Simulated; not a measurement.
## RbSbS3 (model cell, started as cubic perovskite with Sb in the octahedra), mode at q = (0, -0.5, -0.5) of 120.3i cm⁻¹, pattern of space group no. 65: energy from the parent against largest atomic shift, fitted and tested on a withheld row

System: RbSbS3 (model cell, started as cubic perovskite with Sb in the octahedra), mode at q = (0, -0.5, -0.5) of 120.3i cm⁻¹, pattern of space group no. 65, 2 Rb, 2 Sb and 6 S in the cell. Cell as run: a = 5.071, b = 7.172, c = 7.172 Å, angles 90.0, 90.0, 90.0°, 10 atoms. From the study “RbSbS3 (model cell, started as cubic perovskite with Sb in the octahedra): a soft mode frozen in”.

Method: DFT PBEsol, scalar-relativistic, plane waves, PAW; PAW set soft_1. Settings shared by all rows: cutoff 420 eV, Methfessel-Paxton occupations, smearing width 0.2 eV. Each path keeps the symmetry of its pattern, so a lower phase may lie along a pattern not tried. Spin-orbit coupling is left out, which can matter for the heavy elements here. A phonon run warned that its eigensolver left some bands unconverged in a pass. The starting cell was built on a prototype and not taken from a measurement, so the phase need not exist.

Computed values, one withheld:

```
largest atomic shift (Å)  energy from the parent (meV/atom)
                       0                               0.00
                    0.04                              -0.32
                    0.08                              -1.22
                    0.14                              -3.19
                    0.22                              -6.19
                    0.32                                  ?
                    0.45                             -14.30
                     0.6                             -10.88
```

**Question.** Choose a law, fit it, and give the withheld energy from the parent (largest atomic shift = 0.32 Å).

**Law.** Measured from the parent, where it is zero, the energy is expanded in even powers of the amplitude, as for a mode whose two signs are alike. In symbols, E = c2 u² + c4 u⁴ + c6 u⁶, with energy from the parent in meV/atom.

**Fit.** Least squares on 6 rows gives c2 = -156.395, c4 = 518.599 and c6 = -467.058.

```
largest atomic shift (Å)  computed      fit  computed − fit
                    0.04     -0.32   -0.249          -0.071
                    0.08     -1.22   -0.980          -0.240
                    0.14     -3.19   -2.870          -0.320
                    0.22     -6.19   -6.408           0.218
                    0.45    -14.30  -14.283          -0.017
                     0.6    -10.88  -10.883           0.003
```

The quadratic term is negative, so the parent is unstable along this mode; the fit's minimum lies at u = 0.459 Å, 14.3 meV/atom down.

**Prediction.** At largest atomic shift = 0.32 Å the law predicts -11.078 meV/atom. The computed value is -10.04 meV/atom, 1.038 above the prediction (9.4 % of it). The row lies between fitted rows, so this is an interpolation. The miss is 5.5 times the rms residual of the fit, 0.188.

So the prediction fails: the law follows the fitted rows but not this one.

Measured cost of this study's runs, whether or not they are used above (PBEsol, RbSbS3, cutoff 420 eV), all on 8 threads of Arm Neoverse V2, shared host:

| run | atoms | k-mesh | q-mesh | runs | wall time |
| --- | --- | --- | --- | --- | --- |
| SCF | 5 | 4×4×4 | – | 1 | 0.51 s |
| cell relaxation | 5 | 4×4×4 | – | 1 | 1.7 s |
| cell relaxation | 5 | 8×8×8 | – | 2 | 3.2 to 4.2 s each |
| DFPT phonons | 5 | 8×8×8 | – | 1 | 23 s |
| DFPT phonons | 5 | 8×8×8 | 2×2×2 | 1 | 96 s |
| SCF | 10 | 8×8×4 | – | 9 | 4.4 to 11 s each |
| cell relaxation | 10 | 8×8×4 | – | 2 | 9.5 to 23 s each |
| DFPT phonons | 10 | 8×8×4 | – | 1 | 2.3 min |
| SCF | 10 | 8×6×6 | – | 16 | 4.5 to 8.6 s each |
| cell relaxation | 10 | 8×6×6 | – | 1 | 47 s |
| cell relaxation | 10 | 6×8×6 | – | 1 | 24 s |
| DFPT phonons | 10 | 6×8×6 | – | 1 | 4.2 min |

[Logs are printed without paths, hosts, clocks, repeated set-up lines and the standing remarks that a program may print on its own settings, such as how far it seeks lower states.]

[Hosts, paths, dates, database ids (printed as entryN), source tags and the programs' standing remarks are cut or masked in the printed files.]
